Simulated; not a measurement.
# Electron–phonon scattering in Ta2Ti in the C11b ordering, part 2 of 4

Question: is the lattice of Ta2Ti in the C11b ordering stable, and if so, what are its coupling constant and resistivity?

DFT PBE, scalar-relativistic, plane waves, PAW.

So far. Step 2 (Relaxing cell and atoms): The largest force is now 0.0028 eV/Å and the largest stress component 0.028 GPa. Step 3 (Tight relaxation): The largest force is now zero by symmetry and the largest stress component 0.0047 GPa, small enough for phonons. The relaxed cell has a = 3.312, c = 9.789 Å (conventional setting).

The structure was built from a prototype and need not be the compound's stable phase.

**4. Phonons by linear response: q 2×2×2, k 6×6×6**

Couplings are defined for a stable lattice alone, so phonons come first.

Contents of input.yaml:

```yaml
crystal:
  lattice:
    - [3.3119596884, 0.0, 1.6726e-06]
    - [0.0, 3.3119596884, 1.6726e-06]
    - [1.6559773724, 1.6559773724, 4.8945156527]
  atoms:
    - { symbol: Ti, position: [0.0, 0.0, 0.0] }
    - { symbol: Ta, position: [0.6697675232, 0.6697675232, 0.6604649536] }
    - { symbol: Ta, position: [0.3302324768, 0.3302324768, 0.3395350464] }
kpoints:
  mp_grid: { grid: [6, 6, 6] }
hamiltonian:
  xc: pbe
scf:
  occupations: { method: methfessel_paxton, width: 0.2 }
output:
  eigenvalues: true
phonons:
  method: dfpt
  qmesh: [2, 2, 2]
  temperatures: { t_max: 1000, t_step: 50 }
  qpath:
    path:
      - [[0.0, 0.0, 0.0], [0.5, 0.5, 0.5], [0.5, 0.5, 0.75], [0.5, 0.0, 0.5], [0.0, 0.0, 0.0], [0.0, 0.0, 0.5], [0.4427651, 0.0, 0.72138255]]
      - [[0.5572349, 0.0, 0.27861745], [0.0, 0.0, 0.0]]
      - [[0.5, 0.5, 0.5], [0.5572349, 0.4427651, 0.5]]
      - [[0.4427651, 0.4427651, 0.9427651], [0.0, 0.0, 0.5]]
    npoints: 10
```

Started as:

```sh
$ dft run input.yaml --threads 4 --pin off --max-ram 8192MiB --backend cpu --events-out ev --progress --plain --runs-dir out
```

Numbers of over 12 decimals in the logs are rounded to 6 here.

What it wrote:

```text
Warning: phonons: the dynamical matrix that this run interpolates holds no multipole term above the dipole-dipole one, and a site of this crystal is no centre of inversion, so its interpolated transverse optical and acoustic branches and sound speeds can stay off near Gamma, and the density of states and the thermodynamics with them. What a run solves at a wave vector of phonons.qpoints, Gamma apart, where the deck admits one, is free of this, and under fd what a larger phonons.supercell samples
[...]
Crystal: 3 atoms, lattice volume = 53.688 Å³
Basis set: ecut = 420 eV, 1053 PW (Γ), exchange–correlation on 80×80×80 points (8 copies of the dense FFT grid, shifted against one another)
Bands: 23, of which v1, the nominal top of the filled ones, is band 19 counted from 1 (18 counted from 0)
Symmetry: 16 space group operations
k-points: 30 of 216
[...]
SCF iter   1: F=—  HF=-22363.945232 eV  |F-HF|=—  |Δ(HF+E_count)|=         —  Δρ=1.16e-2  dr2=1.73e-1  ethr=1.77e-3  ⟨swp⟩=4.2  Hψ=2708  notcnv=0
[...]
SCF iter   9: F=-22363.930711 eV  HF=-22363.930711 eV  |F-HF|=1.09e-11  |Δ(HF+E_count)|=  1.82e-11  S|Δr|=    0.00e0  Δρ=3.42e-8  dr2=8.89e-13  ethr=1.00e-12  ⟨swp⟩=5.3  Hψ=2780  notcnv=0
SCF 1 converged in 9 iterations: F = -22363.930711 eV  dr2 = 8.89e-13
[...]
SCF iter   1: F=—  HF=-22363.930712 eV  |F-HF|=—  |Δ(HF+E_count)|=         —  Δρ=2.41e-7  dr2=3.23e-11  ethr=6.56e-8  ⟨swp⟩=3.9  Hψ=4719  notcnv=0
eigensolver tolerance schedule: the retry pair's looser diagonalisation over-reported the residual by 772104.50 of it (diagonalisation noise at an unbounded share of the residual, at the tolerance the schedule requests for it); recorded, not acted on — ethr = c·dr2/N_el stays at c = 1.0e-1
[...]
SCF iter   2: F=—  HF=-22363.930711 eV  |F-HF|=—  |Δ(HF+E_count)|=   1.38e-6  S|Δr|=    0.00e0  Δρ=1.17e-7  dr2=7.61e-12  ethr=1.00e-12  ⟨swp⟩=2.9  Hψ=2975  notcnv=0
SCF iter   3: F=-22363.930711 eV  HF=-22363.930711 eV  |F-HF|=3.64e-12  |Δ(HF+E_count)|=  1.09e-11  S|Δr|=    0.00e0  Δρ=7.76e-8  dr2=2.79e-12  ethr=1.00e-12  ⟨swp⟩=1.0  Hψ=1500  notcnv=0
SCF 2 converged in 3 iterations: F = -22363.930711 eV  dr2 = 2.79e-12
phonons: the bands overlap, so this run is a metal and interpolates without the dipole-dipole term. If the crystal is really an insulator or semiconductor, its LO-TO splitting is missing
NSCF: frozen V_eff on 30 k-points
[...]
DFPT response loops at q = (0, 0, 0) (fractional): preconditioner auto → Kerker (q_TF=auto, 2.576 Å⁻¹) (partly filled bands, converged f_vac=0.000); β = 1.00, the filter's whole step (`scf.mixing.beta` (0.50) is not read by the response loops under this deck's `scf.mixing.preconditioner`; to damp them name `kerker` or `kerker_dos`, under which they read `scf.mixing.beta`, and type it under 1.00, their step now; both keys bind the ground state too); Broyden in place of MSR1
[...]
SCF converged after 9 iterations
Stability not checked: this state was not tested for a lower state beside it, because cold or Methfessel-Paxton smearing, or corrected tetrahedra, fill the levels in a way that the test cannot read (fill_not_monotonic; see scf.lower_state_search)
Free energy (F): -22363.930711 eV
[...]
Internal energy: -22363.922794 eV  (E = F + TS)
E sigma→0 (E₀):  -22363.928732 eV
Entropy (-TS):   -0.007917 eV (-2.639 meV/atom)
Fermi energy:    16.761883 eV
[...]
--- Band table (eV; the first three rows and the last of 30) ---
  k-point 0: bands = [... 15 lower, 14.8582, 15.3514, 17.4743, 17.6539, 17.6539, 18.8965, 18.8965, 19.1918]
  k-point 1: bands = [... 15 lower, 14.4579, 15.8595, 17.5850, 17.6059, 17.6059, 18.2358, 18.2358, 19.7586]
  k-point 2: bands = [... 15 lower, 13.8056, 16.8591, 17.5069, 17.5069, 17.7722, 17.7722, 17.9094, 19.0811]
  k-point 29: bands = [... 15 lower, 15.4491, 15.7989, 15.9096, 16.0270, 17.1600, 17.7734, 19.7745, 19.8760]
--- Phonons (Γ-DFPT): 4 representative perturbations + reference (Σ response iterations 12) ---
  ASR residual: 1.002e-5 → 0.000e0 eV/Å²; symmetrization residual: 5.912e-6 eV/Å²
  ASR residual per site (eV/Å²): 1.00e-5 9.88e-6 9.88e-6
  Γ frequencies (cm⁻¹): 0.00 0.00 0.00 114.80 130.56 130.56 182.96 203.94 203.94
--- Phonons (arbitrary-q DFPT): 4 irreducible q on the 2×2×2 mesh ---
  q = [0.0000, 0.0000, 0.0000] (star 1, of the zone-centre solve; hermiticity 1.62e-6, symmetrization 2.76e-7): -0.00 0.00 0.00 114.80 130.56 130.56 182.96 203.94 203.94
  q = [0.0000, 0.0000, -0.5000] (star 1, 4 solved perturbations in 272 linear systems a pass and spin channel, the states on 112 of 216 k-point pairs; hermiticity 1.56e-6, symmetrization 2.41e-7): 53.63 53.63 70.21 70.21 84.49 119.85 196.27 196.27 207.67
[...]
sum rule: each row above includes the acoustic sum rule's correction from the zone centre's row sums; it moved no ω² by more than (0.24 cm⁻¹)²
  mesh force constants: q→R imaginary residual 1.52e-17; ASR residual 1.002e-5 → 0.000e0 eV/Å²; symmetrization residual 5.773e-15 eV/Å²
  interpolated dispersion: 94 rows × 9 modes
  density of states and harmonic sums: on the 20×20×14 q-mesh, interpolated from the force constants of a 2×2×2 supercell (no non-analytic term)
  largest difference from the sums on the solved wave vectors: F 1.88e-1 eV, S 2.50e-4 and C_V 6.28e-5 eV/K
  zero-point energy: 0.058506 eV/cell   skipped modes (ω ≤ 0): 497, of them read as no rigid motion or as one in doubt: 494 (3.975e-1 modes/cell left out, lowest -55.50 cm⁻¹)   left out of the sums: 4.42e-2 of the cell's modes: C_V's classical limit lies that fraction below 3 k_B per atom; for a crystal, a wire or a layer, F and S can be off by more, and a phonons.interpolated_qmesh denser along its periods is the remedy for the sampling
```

It took 50 s on 4 threads of Arm Neoverse V2, shared host; peak memory 0.79 GiB.

Numbers from this step:

| Item | Value |
| --- | --- |
| share of imaginary modes in the plain interpolation between solved wavevectors | 0.0435 |
| highest frequency, solved or plainly interpolated | 207.7 cm⁻¹ |

Solved on the 2×2×2 mesh alone; all other wavevectors are interpolated. The phonon branches at the labelled points (cm⁻¹):

| point | branch 1 | branch 2 | branch 3 | branch 4 | branch 5 | branch 6 | branch 7 | branch 8 | branch 9 |
| --- | --- | --- | --- | --- | --- | --- | --- | --- | --- |
| Γ | 0 | 0 | 0 | 115 | 131 | 131 | 183 | 204 | 204 |
| halfway | 54 | 70 | 74 | 85 | 105 | 115 | 152 | 156 | 174 |
| X | -56 | 60 | 61 | 66 | 84 | 95 | 99 | 114 | 186 |
| halfway | -38 | 52 | 58 | 66 | 88 | 89 | 105 | 109 | 185 |
| P | 44 | 44 | 44 | 72 | 72 | 100 | 100 | 110 | 184 |
| halfway | -27 | 76 | 81 | 95 | 102 | 105 | 110 | 144 | 161 |
| N | -38 | 73 | 80 | 108 | 111 | 113 | 123 | 142 | 196 |
| halfway | 28 | 58 | 66 | 89 | 111 | 126 | 162 | 174 | 203 |
| Γ | 0 | 0 | 0 | 115 | 131 | 131 | 183 | 204 | 204 |
| halfway | 16 | 16 | 60 | 110 | 110 | 118 | 196 | 200 | 200 |
| M | 54 | 54 | 70 | 70 | 84 | 120 | 196 | 196 | 208 |
| halfway | 29 | 54 | 76 | 92 | 103 | 111 | 176 | 185 | 188 |
| S | -46 | 63 | 94 | 106 | 108 | 113 | 134 | 143 | 192 |
| jump to S0 | -46 | 63 | 94 | 106 | 108 | 113 | 134 | 143 | 192 |
| halfway | 38 | 61 | 68 | 82 | 110 | 128 | 157 | 166 | 206 |
| Γ | 0 | 0 | 0 | 115 | 131 | 131 | 183 | 204 | 204 |
| jump to X | -56 | 60 | 61 | 66 | 84 | 95 | 99 | 114 | 186 |
| halfway | -54 | 61 | 62 | 68 | 84 | 95 | 99 | 115 | 185 |
| R | -50 | 62 | 65 | 72 | 83 | 97 | 99 | 117 | 183 |
| jump to G | -50 | 62 | 65 | 72 | 83 | 97 | 99 | 117 | 183 |
| halfway | 28 | 66 | 70 | 95 | 101 | 108 | 158 | 170 | 177 |
| M | 54 | 54 | 70 | 70 | 84 | 120 | 196 | 196 | 208 |

The phonon branches as a text plot (rows in cm⁻¹; labels by their first letter):

```
    202 |***                  *************     *******        **
    191 |  ***             ***   *   ** ***** **    *         ***
    180 |***      *****   *      ****      ***     * *****  ***
    169 |   ***  *     **      **           **     **     ****
    158 |    ****        *    ***            *             **
    147 |     *           ** **               *  **       *
    136 |       *           *                  ***       * *
    125 |***** * *      *  ***********         ********   *
    114 |**  **   ** ** ******  * ***************  * ****    ****
    104 |  *  ****************** *          ***** * *  ******
     93 |   *  *** **   **      *      *  **** *** *   ** ******
     82 |    **** *** **********        *** *    **    ***    ***
     71 |    **  ***** **  ******      *** *   ** *    *******  *
     60 |   *  ****** *         *     *  ** ***  ***   **    ****
     49 |    **  *  **                  ****     ***          *
     38 |  **                    *   *              *        *
     27 |  *                  *** *    *           * *      *
     16 | **          *          **** *             ***
      5 |**                        * *                *
     -6 |              *            *           *          *
    -17 |               *                   *
    -28 |           *    **  *                           **
    -39 |         *        **                * *
    -50 |          *                          *        **
         Γ         X P      N      Γ    M     S|S    Γ|R|G      M
```

Lowest modes at the softest wavevector of the mesh. The modes at q = (0.500, 0.500, 0.000) (shares of kinetic energy by element, %) (negative means imaginary):

| mode | frequency (cm⁻¹) | Ti % | Ta % |
| --- | --- | --- | --- |
| 1 | -55.5 | 92 | 8 |
| 2 | 60.5 | 0 | 100 |
| 3 | 61.2 | 0 | 100 |
| 4 | 66.4 | 8 | 92 |
| 5 | 84.3 | 0 | 100 |
| 6 | 94.6 | 73 | 27 |

Displacements in mode 1 (-55.5 cm⁻¹), the largest set to 1, in the home cell:
```
Ti1  1.00  1.00  0.00
Ta2 -0.11 -0.11  0.00
Ta3 -0.11 -0.11  0.00
```

Displacements in mode 3 (61.2 cm⁻¹), the largest set to 1, in the home cell:
```
Ti1  0.00  0.00  0.00
Ta2  0.00  0.00 -1.00
Ta3  0.00  0.00  1.00
```

Among the solved wavevectors the lowest mode, translations apart, is -55.5 cm⁻¹, imaginary.

**5. Phonons by linear response: q 2×2×2, k 8×8×8**

An imaginary mode on so few k-points may come from the sampling, so the phonons are repeated with another k mesh.

input.yaml, as its differences from that of step 4:

```diff
@@ -10,3 +10,3 @@
 kpoints:
-  mp_grid: { grid: [6, 6, 6] }
+  mp_grid: { grid: [8, 8, 8] }
 hamiltonian:
```

What it wrote:

```text
[...]
Crystal: 3 atoms, lattice volume = 53.688 Å³
Basis set: ecut = 420 eV, 1053 PW (Γ), exchange–correlation on 80×80×80 points (8 copies of the dense FFT grid, shifted against one another)
Bands: 23, of which v1, the nominal top of the filled ones, is band 19 counted from 1 (18 counted from 0)
Symmetry: 16 space group operations
k-points: 59 of 512
[...]
SCF iter   1: F=—  HF=-22363.975976 eV  |F-HF|=—  |Δ(HF+E_count)|=         —  Δρ=1.13e-2  dr2=1.68e-1  ethr=1.77e-3  ⟨swp⟩=4.1  Hψ=5429  notcnv=0
[...]
SCF iter   9: F=-22363.962162 eV  HF=-22363.962162 eV  |F-HF|=3.64e-12  |Δ(HF+E_count)|=  2.18e-11  S|Δr|=    0.00e0  Δρ=2.77e-8  dr2=6.20e-13  ethr=1.00e-12  ⟨swp⟩=5.2  Hψ=5508  notcnv=0
[...]
SCF 1 converged in 9 iterations: F = -22363.962162 eV  dr2 = 6.20e-13
[...]
SCF iter   3: F=-22363.962162 eV  HF=-22363.962162 eV  |F-HF|=7.28e-12  |Δ(HF+E_count)|=  3.64e-12  S|Δr|=    0.00e0  Δρ=7.42e-8  dr2=2.34e-12  ethr=1.00e-12  ⟨swp⟩=1.0  Hψ=2950  notcnv=0
SCF 2 converged in 3 iterations: F = -22363.962162 eV  dr2 = 2.34e-12
[...]
SCF converged after 9 iterations
[...]
Free energy (F): -22363.962162 eV
[...]
Internal energy: -22363.954340 eV  (E = F + TS)
E sigma→0 (E₀):  -22363.960207 eV
Entropy (-TS):   -0.007822 eV (-2.607 meV/atom)
Fermi energy:    16.744386 eV
[...]
--- Band table (eV; the first three rows and the last of 59) ---
  k-point 0: bands = [... 15 lower, 14.8585, 15.3557, 17.4780, 17.6546, 17.6546, 18.8946, 18.8946, 19.1944]
  k-point 1: bands = [... 15 lower, 14.6204, 15.6656, 17.5404, 17.6267, 17.6267, 18.4007, 18.4007, 19.8599]
  k-point 2: bands = [... 15 lower, 14.0985, 16.3331, 17.5586, 17.5586, 17.7254, 17.9629, 17.9629, 19.4327]
  k-point 58: bands = [... 15 lower, 15.3154, 15.8882, 15.9646, 15.9646, 17.4746, 17.4746, 19.7749, 19.8790]
[...]
ASR residual: 5.811e-6 → 0.000e0 eV/Å²; symmetrization residual: 5.301e-6 eV/Å²
  ASR residual per site (eV/Å²): 1.38e-6 5.81e-6 5.81e-6
  Γ frequencies (cm⁻¹): 0.00 0.00 0.00 130.70 138.49 138.49 196.53 199.86 199.86
--- Phonons (arbitrary-q DFPT): 4 irreducible q on the 2×2×2 mesh ---
[...]
interpolated dispersion: 94 rows × 9 modes
[...]
zero-point energy: 0.065726 eV/cell   skipped modes (ω ≤ 0): 3   left out of the sums: 5.95e-5 of the cell's modes: C_V's classical limit lies that fraction below 3 k_B per atom; for a crystal, a wire or a layer, F and S can be off by more, and a phonons.interpolated_qmesh denser along its periods is the remedy for the sampling
```

Run time: 1.8 min. Hardware: 4 threads; peak memory 1.2 GiB; 6.9 min of CPU time.

Numbers from this step:

```yaml
zero_point_energy: 0.06573 eV/cell
share_of_imaginary_modes_in_the_plain_interpolation_between_solved_wavevectors: 0
highest_frequency_solved_or_plainly_interpolated: 221.2 cm⁻¹
debye_temperature_second_moment: 235 K
```

Solved on the 2×2×2 mesh alone; all other wavevectors are interpolated. The phonon branches at the labelled points (cm⁻¹):

| point | branch 1 | branch 2 | branch 3 | branch 4 | branch 5 | branch 6 | branch 7 | branch 8 | branch 9 |
| --- | --- | --- | --- | --- | --- | --- | --- | --- | --- |
| Γ | 0 | 0 | 0 | 131 | 138 | 138 | 196 | 200 | 200 |
| halfway | 63 | 81 | 88 | 99 | 118 | 123 | 166 | 170 | 174 |
| X | 65 | 82 | 84 | 87 | 91 | 93 | 100 | 124 | 196 |
| halfway | 67 | 79 | 81 | 83 | 85 | 102 | 106 | 121 | 196 |
| P | 73 | 73 | 77 | 83 | 83 | 110 | 113 | 113 | 196 |
| halfway | 56 | 85 | 90 | 101 | 105 | 122 | 123 | 155 | 182 |
| N | 41 | 83 | 94 | 112 | 118 | 130 | 133 | 174 | 198 |
| halfway | 50 | 62 | 80 | 107 | 121 | 135 | 169 | 187 | 201 |
| Γ | 0 | 0 | 0 | 131 | 138 | 138 | 196 | 200 | 200 |
| halfway | 27 | 27 | 60 | 120 | 120 | 129 | 198 | 198 | 209 |
| M | 58 | 58 | 87 | 89 | 89 | 126 | 197 | 197 | 221 |
| halfway | 51 | 59 | 82 | 103 | 111 | 120 | 183 | 191 | 204 |
| S | 20 | 69 | 115 | 116 | 116 | 117 | 153 | 169 | 194 |
| jump to S0 | 20 | 69 | 115 | 116 | 116 | 117 | 153 | 169 | 194 |
| halfway | 65 | 65 | 82 | 100 | 120 | 136 | 170 | 175 | 203 |
| Γ | 0 | 0 | 0 | 131 | 138 | 138 | 196 | 200 | 200 |
| jump to X | 65 | 82 | 84 | 87 | 91 | 93 | 100 | 124 | 196 |
| halfway | 67 | 82 | 83 | 84 | 92 | 94 | 101 | 125 | 196 |
| R | 73 | 78 | 82 | 86 | 90 | 100 | 103 | 128 | 195 |
| jump to G | 73 | 78 | 82 | 86 | 90 | 100 | 103 | 128 | 195 |
| halfway | 55 | 73 | 77 | 102 | 112 | 117 | 166 | 177 | 197 |
| M | 58 | 58 | 87 | 89 | 89 | 126 | 197 | 197 | 221 |

The phonon branches as a text plot (rows in cm⁻¹; labels by their first letter):

```
    217 |                              ****                    **
    207 |                             *    *      *          **
    198 |***      ****     **************** *  *** ******   *  **
    189 |  **    *    ***       ***       *****     **   *** ***
    180 |   **  *        **   **            * *    *        **
    171 |     **         * ***  *            *    *        **
    161 |                      *              *****       *
    152 |      *              *                  *         *
    143 |*      *       *          *           **    **  *
    134 |*****  *          ***********           ******   *
    124 | ** **  ***   ****  *  ***   ****** * **  * * ***    ***
    115 |   * ** *  ***** *** **            ******* *     ****
    106 |    * ******** ***  ****      *   ***** * *    *******
     97 |     *  ***  *** ****           *** *  * *    ****  ****
     88 |     **** **** ***** **        **  *    *     **       *
     78 |    ** ********     ****      * * *   ****    ******   *
     69 |    * *********                  *   *  * *   **   ****
     60 |   ***         *     ***     *  *****           **  * **
     51 |   *            **     **      *       *  **      **
     41 |  **              ***       * *    *       *
     32 |  *                     **          * *     *
     23 | *                       *   *              *
     14 | *                        ***        *       *
      5 |*                          *
         Γ         X P      N      Γ    M     S|S    Γ|R|G      M
```

Lowest modes at the softest wavevector of the mesh. Modes at q = (0.000, 0.500, 0.000), with each element's share of the kinetic energy:

| mode | frequency (cm⁻¹) | Ti % | Ta % |
| --- | --- | --- | --- |
| 1 | 40.7 | 17 | 83 |
| 2 | 83.1 | 0 | 100 |
| 3 | 94.5 | 2 | 98 |
| 4 | 112.3 | 0 | 100 |
| 5 | 118.4 | 4 | 96 |
| 6 | 130.4 | 89 | 11 |

Displacements in mode 1 (40.7 cm⁻¹), the largest set to 1, in the home cell:
```
Ti1  0.00  1.00 -0.11
Ta2  0.00  0.36 -0.72
Ta3  0.00 -0.36  0.72
```

Displacements in mode 2 (83.1 cm⁻¹), the largest set to 1, in the home cell:
```
Ti1  0.00  0.00  0.00
Ta2  0.00 -0.68 -1.00
Ta3  0.00 -0.68 -1.00
```

Among the solved wavevectors the lowest mode, translations apart, is 40.7 cm⁻¹, so these are real on this k mesh.

For the highest frequency, solved or plainly interpolated, step 4 gave 208 cm⁻¹; this run, with k-mesh 8×8×8, gives 221 cm⁻¹ (+7 %).

(Part 2 of 4 ends here.)

[Logs are printed without paths, hosts, clocks, repeated set-up lines and the standing remarks that a program may print on its own settings, such as how far it seeks lower states.]

[Hosts, paths, dates, database ids (printed as entryN), source tags and the programs' standing remarks are cut or masked in the printed files.]
